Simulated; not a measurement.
**SnO2 (2H monolayer): band edges against the vacuum level**

Wanted: ionisation potential and electron affinity of SnO2 (2H monolayer) from density functionals and G0W0.

Main program and level: unnamed code; density functionals and G0W0, plane waves, PAW, Coulomb interaction cut off across the vacuum.

This is a report of a sequence of runs, with most program output left out.

## (1) Starting point

The cell holds 3 atoms: 1 Sn and 2 O. Its edges and angles: a = 3.063 Å, b = 3.063 Å, c = 28.100 Å, α = 90.0°, β = 90.0°, γ = 120.0°. Vacuum lies along c.

The structure was relaxed with PBEsol. The runs that relaxed it are not among those shown. The Coulomb interaction is cut off across the vacuum.

## (2) PBEsol, 9×9×1 mesh

Levels along a band path, at the cheap level, show where the edges lie and whether the meshes to come will hold them.

This step: DFT, PBEsol, plane waves, PAW; PAW set soft_1.

The input, input.yaml:

```yaml
crystal:
  lattice:
    - [3.0633657874, 0.0, 0.0]
    - [-1.5316828937, 2.652952593, 0.0]
    - [0.0, 0.0, 28.1]
  atoms:
    - { symbol: Sn, position: [0.3333333333, 0.6666666667, 0.5] }
    - { symbol: O, position: [0.6666666667, 0.3333333333, 0.5434533073] }
    - { symbol: O, position: [0.6666666667, 0.3333333333, 0.4565466927] }
  periodic: [true, true, false]
kpoints:
  mp_grid: { grid: [9, 9, 1] }
  band_path:
    path:
      - [0, 0, 0]
      - [0.5, 0, 0]
      - [0.3333333333333, 0.3333333333333, 0]
      - [0, 0, 0]
    npoints: 10
hamiltonian:
  xc: pbesol
  pseudopotentials: { kind: paw, paw: { folder: soft_1 }, xc_functional: pbe }
scf:
  occupations: { method: fermi_dirac, width: 0.02 }
  n_extra_bands: 5
output:
  eigenvalues: true
  forces: true
  stress: true
  write_density: true
  write_potential: true
  elf: true
  volumetric_format: npy
```

The run is started by

```
$ dft run input.yaml --threads 8 --pin off --max-ram 17510MiB --backend cpu --events-out ev --progress --plain --runs-dir out
```

Elapsed: 1.7 s, on 8 threads of Arm Neoverse V2, shared host; peak memory 0.59 GiB; 12 s of CPU time.

This step gave:

```
filled bands                    : 13
gap                             : 0.6922 eV
valence top at                  : K
conduction bottom at            : Γ
least direct gap                : 1.418 eV
cell height                     : 28.10 Å
thickness between outer atoms   : 2.442 Å
ionisation potential (top face) : 8.511 eV
electron affinity (top face)    : 7.819 eV
```

The gap is indirect, with the least direct gap 0.73 eV higher.

The planar mean of the electrostatic potential energy by height above the sheet's middle:

| height above the sheet's middle (Å) | planar mean of the electrostatic potential energy (eV) |
| --- | --- |
| -4 | -0.00143 |
| -3 | -0.0395 |
| -2 | -1.54 |
| -1 | -14.5 |
| 0 | -17.2 |
| 1 | -14.5 |
| 2 | -1.54 |
| 3 | -0.0395 |
| 4 | -0.00143 |

## (3) r2SCAN, 9×9×1 mesh

r2SCAN sits between gradient functionals and hybrids in what it does to gaps, at little more than semilocal cost.

This step: DFT, r2SCAN, plane waves, PAW; PAW set soft_1.

input.yaml, the sections that differ from step 2:

```yaml
kpoints:
  mp_grid: { grid: [9, 9, 1] }
  band_path:
    path: [[0.0, 0.0, 0.0], [0.5, 0.0, 0.0], [0.3333333333, 0.3333333333, 0.0]]
    npoints: 1
hamiltonian:
  xc: r2scan
  pseudopotentials: { kind: paw, paw: { folder: soft_1 } }
scf:
  occupations: { method: fixed }
  n_extra_bands: 5
# crystal, output: as in step 2
```

Wall time 2.7 s (8 threads); peak memory 0.99 GiB.

This step gave:

```
gap                             : 1.109 eV
valence top at                  : K
conduction bottom at            : Γ
least direct gap                : 1.839 eV
cell height                     : 28.10 Å
thickness between outer atoms   : 2.442 Å
ionisation potential (top face) : 8.922 eV
electron affinity (top face)    : 7.814 eV
```

The gap stands +0.42 eV against PBEsol.

## (4) HSE06, 6×6×1 mesh

The screened hybrid is the usual rung above semilocal functionals: a quarter of exact exchange, cut off beyond a few ångström.

This step: DFT, HSE06, plane waves, PAW; PAW set soft_1.

input.yaml, as its differences from that of step 3:

```diff
@@ -11,3 +11,3 @@
 kpoints:
-  mp_grid: { grid: [9, 9, 1] }
+  mp_grid: { grid: [6, 6, 1] }
   band_path:
@@ -16,3 +16,3 @@
 hamiltonian:
-  xc: r2scan
+  xc: hse06
   pseudopotentials: { kind: paw, paw: { folder: soft_1 } }
@@ -21,9 +21,4 @@
   n_extra_bands: 5
+  convergence: { dr2_threshold: 1.0e-10 }
 output:
   eigenvalues: true
-  forces: true
-  stress: true
-  write_density: true
-  write_potential: true
-  elf: true
-  volumetric_format: npy
```

Elapsed: 13 s, on 8 threads; peak memory 2.4 GiB.

Numbers from this step:

```
gap                             : 2.028 eV
valence top at                  : K
conduction bottom at            : Γ
least direct gap                : 2.707 eV
ionisation potential (top face) : 9.758 eV
electron affinity (top face)    : 7.730 eV
```

The gap stands +1.34 eV against PBEsol.

## (5) PBE0, 6×6×1 mesh

PBE0 differs from HSE06 by long-range exchange, so the pair shows what that tail is worth.

This step: DFT, PBE0, plane waves, PAW; PAW set soft_1.

input.yaml, as its differences from that of step 4:

```diff
@@ -16,3 +16,3 @@
 hamiltonian:
-  xc: hse06
+  xc: pbe0
   pseudopotentials: { kind: paw, paw: { folder: soft_1 } }
@@ -21,3 +21,2 @@
   n_extra_bands: 5
-  convergence: { dr2_threshold: 1.0e-10 }
 output:
```

Run time: 12 s. Hardware: 8 threads; peak memory 2.4 GiB; 84 s of CPU time.

Numbers from this step:

```yaml
gap: 2.762 eV
valence_top_at: K
conduction_bottom_at: Γ
least_direct_gap: 3.433 eV
ionisation_potential_top_face: 10.17 eV
electron_affinity_top_face: 7.406 eV
```

The gap stands +2.07 eV against PBEsol.

## (6) G0W0@PBEsol, 85 bands, 6×6×1 mesh

G0W0 replaces the xc potential by the self-energy, built once from these orbitals. Only a window of levels is corrected, while the sums run over the empty bands that the input names. This step takes PAW set soft_1 files.

This step: G0W0 on PBEsol, plane waves, PAW; PAW set soft_1.

The input, input.yaml:

```yaml
crystal:
  lattice:
    - [3.0633657874, 0.0, 0.0]
    - [-1.5316828937, 2.652952593, 0.0]
    - [0.0, 0.0, 28.1]
  atoms:
    - { symbol: Sn, position: [0.3333333333, 0.6666666667, 0.5] }
    - { symbol: O, position: [0.6666666667, 0.3333333333, 0.5434533073] }
    - { symbol: O, position: [0.6666666667, 0.3333333333, 0.4565466927] }
  periodic: [true, true, false]
kpoints:
  mp_grid: { grid: [6, 6, 1] }
hamiltonian:
  xc: pbesol
  pseudopotentials: { kind: paw, paw: { folder: soft_1 }, xc_functional: pbe }
scf:
  occupations: { method: fixed }
gw:
  n_empty_bands: 72
  ecut_chi: 27.0
  qp_bands: [v2, c2]
  qp_kpoints: band_edges
  screening: { model: contour_deformation }
```

Elapsed: 5.6 s, on 8 threads; peak memory 0.88 GiB.

Numbers from this step:

```yaml
bands_summed: 85
plane_waves_in_the_screening_matrix: 89
g0w0_gap_on_the_mesh: 2.834 eV
k_of_the_valence_top: 0.3333, 0.3333, 0
k_of_the_conduction_bottom: 0, 0, 0
starting_gap_on_the_mesh: 0.6913 eV
least_direct_g0w0_gap_on_the_computed_points: 3.423 eV
```

The gap on the mesh goes from 0.69 eV to 2.83 eV, a correction of +2.14 eV. Between the two edge states, bare exchange in place of the xc potential would open the gap by 8.45 eV, and correlation takes back 6.31 eV.

## (7) G0W0@PBEsol, 218 bands, 6×6×1 mesh

Another rung: the empty bands reach about as high as the screening cutoff, so the two stay in balance.

input.yaml, as its differences from that of step 6:

```diff
@@ -18,4 +18,4 @@
 gw:
-  n_empty_bands: 72
-  ecut_chi: 27.0
+  n_empty_bands: 205
+  ecut_chi: 54.0
   qp_bands: [v2, c2]
```

Elapsed: 20 s, on 8 threads; peak memory 2.2 GiB; 2.5 min of CPU time.

This step gave:

| Item | Value |
| --- | --- |
| bands summed | 218 |
| plane waves in the screening matrix | 195 |
| G0W0 gap on the mesh | 2.521 eV |
| k of the valence top | 0.3333, 0.3333, 0 |
| k of the conduction bottom | 0, 0, 0 |
| starting gap on the mesh | 0.6913 eV |
| least direct G0W0 gap on the computed points | 3.162 eV |

Against the run with 6×6×1 mesh, 72 empty bands, screening to 27 eV, PAW set soft_1 files, the gap moves by −0.31 eV.

## (8) G0W0@PBEsol, 455 bands, 6×6×1 mesh

input.yaml, as its differences from that of step 7:

```diff
@@ -17,5 +17,6 @@
   occupations: { method: fixed }
+  convergence: { dr2_threshold: 1.0e-10 }
 gw:
-  n_empty_bands: 205
-  ecut_chi: 54.0
+  n_empty_bands: 442
+  ecut_chi: 90.0
   qp_bands: [v2, c2]
```

Run time: 1.8 min. Hardware: 8 threads; peak memory 5.5 GiB.

Numbers from this step:

| Item | Value |
| --- | --- |
| bands summed | 455 |
| plane waves in the screening matrix | 457 |
| G0W0 gap on the mesh | 2.496 eV |
| k of the valence top | 0.3333, 0.3333, 0 |
| k of the conduction bottom | 0, 0, 0 |
| starting gap on the mesh | 0.6913 eV |
| least direct G0W0 gap on the computed points | 3.240 eV |

Against the run with 6×6×1 mesh, 205 empty bands, screening to 54 eV, PAW set soft_1 files, the gap moves by −0.03 eV.

## (9) G0W0@PBEsol, 826 bands, 6×6×1 mesh

input.yaml, as its differences from that of step 8:

```diff
@@ -17,6 +17,5 @@
   occupations: { method: fixed }
-  convergence: { dr2_threshold: 1.0e-10 }
 gw:
-  n_empty_bands: 442
-  ecut_chi: 90.0
+  n_empty_bands: 813
+  ecut_chi: 135.0
   qp_bands: [v2, c2]
```

Wall time 7.5 min (8 threads); peak memory 13 GiB.

This step gave:

| Quantity | Value |
| --- | --- |
| bands summed | 826 |
| plane waves in the screening matrix | 779 |
| G0W0 gap on the mesh | 2.564 eV |
| k of the valence top | 0.3333, 0.3333, 0 |
| k of the conduction bottom | 0, 0, 0 |
| starting gap on the mesh | 0.6913 eV |
| least direct G0W0 gap on the computed points | 3.292 eV |

Against the run with 6×6×1 mesh, 442 empty bands, screening to 90 eV, PAW set soft_1 files, the gap moves by +0.07 eV.

## (10) Edges on one scale

Energies in eV below the vacuum level of the top face. Times are wall times on 8 threads of Arm Neoverse V2, shared host, good to a factor of about two.

| level | mesh | ionisation potential | electron affinity | difference | time |
| --- | --- | --- | --- | --- | --- |
| PBEsol | 9×9×1 | 8.51 | 7.82 | 0.69 | 1.7 s |
| r2SCAN | 9×9×1 | 8.92 | 7.81 | 1.11 | 2.7 s |
| HSE06 | 6×6×1 | 9.76 | 7.73 | 2.03 | 13 s |
| PBE0 | 6×6×1 | 10.17 | 7.41 | 2.76 | 12 s |
| G0W0@PBEsol, 85 bands | 6×6×1 | 9.42 | 6.58 | 2.83 | 5.6 s |
| G0W0@PBEsol, 218 bands | 6×6×1 | 9.18 | 6.66 | 2.52 | 20 s |
| G0W0@PBEsol, 455 bands | 6×6×1 | 9.27 | 6.78 | 2.50 | 1.8 min |
| G0W0@PBEsol, 826 bands | 6×6×1 | 9.44 | 6.87 | 2.56 | 7.5 min |

## (11) Results

```
PBEsol                                           : IP 8.51 eV, EA 7.82 eV
r2SCAN                                           : IP 8.92 eV, EA 7.81 eV
HSE06                                            : IP 9.76 eV, EA 7.73 eV
PBE0                                             : IP 10.17 eV, EA 7.41 eV
G0W0@PBEsol, 826 bands (short of the band limit) : IP 9.44 eV, EA 6.87 eV
estimated G0W0 limit                             : IP 9.64 eV, EA 6.99 eV
known limits                                     : not at the basis limit; coarse mesh for a sheet; no spin-orbit coupling
```

In words: From 85 to 826 bands the ionisation potential grows by +0.02 eV while the gap changes by −0.27 eV. A line in one over the bands estimates limits of 9.64 eV and 6.99 eV; the pair below gives 9.35 eV for the first, so the estimate is still climbing and is likely low. Against PBEsol, G0W0 at that limit moves the valence edge by −1.13 eV and the conduction edge by +0.83 eV. Absolute G0W0 levels, the valence edge above all, usually converge more slowly with bands than the gap, and all values hold for this one mesh. The mesh in the plane is coarse for a sheet; gap and any exciton binding can still move on denser ones. The many-body steps are scalar-relativistic: spin-orbit coupling is not in them.

[Paths, hosts, dates, memory and timing lines, banners, echoed tables and standing remarks are left out of the program output.]

[Logs are printed without paths, hosts, clocks, repeated set-up lines and the standing remarks that a program may print on its own settings, such as how far it seeks lower states.]

[Runs of the session that timed out or met a known fault of the program may be left out.]

[Cells called generated may have been cut or substituted from an entry of the Crystallography Open Database or the Materials Project.]

[Hosts, paths, dates, database ids (printed as entryN), source tags and the programs' standing remarks are cut or masked in the printed files.]
